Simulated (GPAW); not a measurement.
GaS (GaSe-type monolayer), treated twice.

The cell holds 4 atoms: 2 Ga and 2 S. Cell: a = 3.550 Å, b = 3.550 Å, c = 15.300 Å, α = 90.0°, β = 90.0°, γ = 120.0°. Vacuum lies along c.

```
Ga S
1.0
     3.54969    0.00000    0.00000
    -1.77484    3.07412    0.00000
     0.00000    0.00000   15.30000
Ga S
2 2
Direct
  0.33333 0.66667 0.57908
  0.33333 0.66667 0.42092
  0.66667 0.33333 0.65060
  0.66667 0.33333 0.34940
```

The structure was relaxed with LDA. The runs that relaxed it are not among those shown.

The first (GPAW, one-shot HSE06 on LDA, PAW, 9×9×1 mesh, static) moved the gap on the mesh from 2.49 eV to 3.42 eV.

**Question.** What gap does the second give (GPAW, one-shot PBE0 on LDA, PAW, 9×9×1 mesh, static)?

4.10 eV, that is +0.68 eV from the first. A hybrid holds a fixed share of exchange, and no screening is computed.

Measured cost of this study's runs, whether or not they are used above (GPAW, GaS, 4 atoms, cutoff 450 eV), all on 16 MPI ranks of AMD EPYC 7R43 (Zen 3), shared host:

| run | level | k-mesh | wall time |
| --- | --- | --- | --- |
| SCF | LDA | 12×12×1 | 11 s |
| hybrid levels | HSE06 on LDA | 9×9×1 | 7.2 s |
| hybrid levels | PBE0 on LDA | 9×9×1 | 5.9 s |

Each time is that of one step. Some steps read the files of earlier runs, which need not all be listed here.

[Paths, hosts, dates, memory and timing lines, banners, echoed tables and standing remarks are left out of the program output.]

[Logs are printed without paths, hosts, clocks, repeated set-up lines and the standing remarks that a program may print on its own settings, such as how far it seeks lower states.]

[Runs of the session that timed out or met a known fault of the program may be left out.]

[Hosts, paths, dates, database ids (printed as entryN), source tags and the programs' standing remarks are cut or masked in the printed files.]
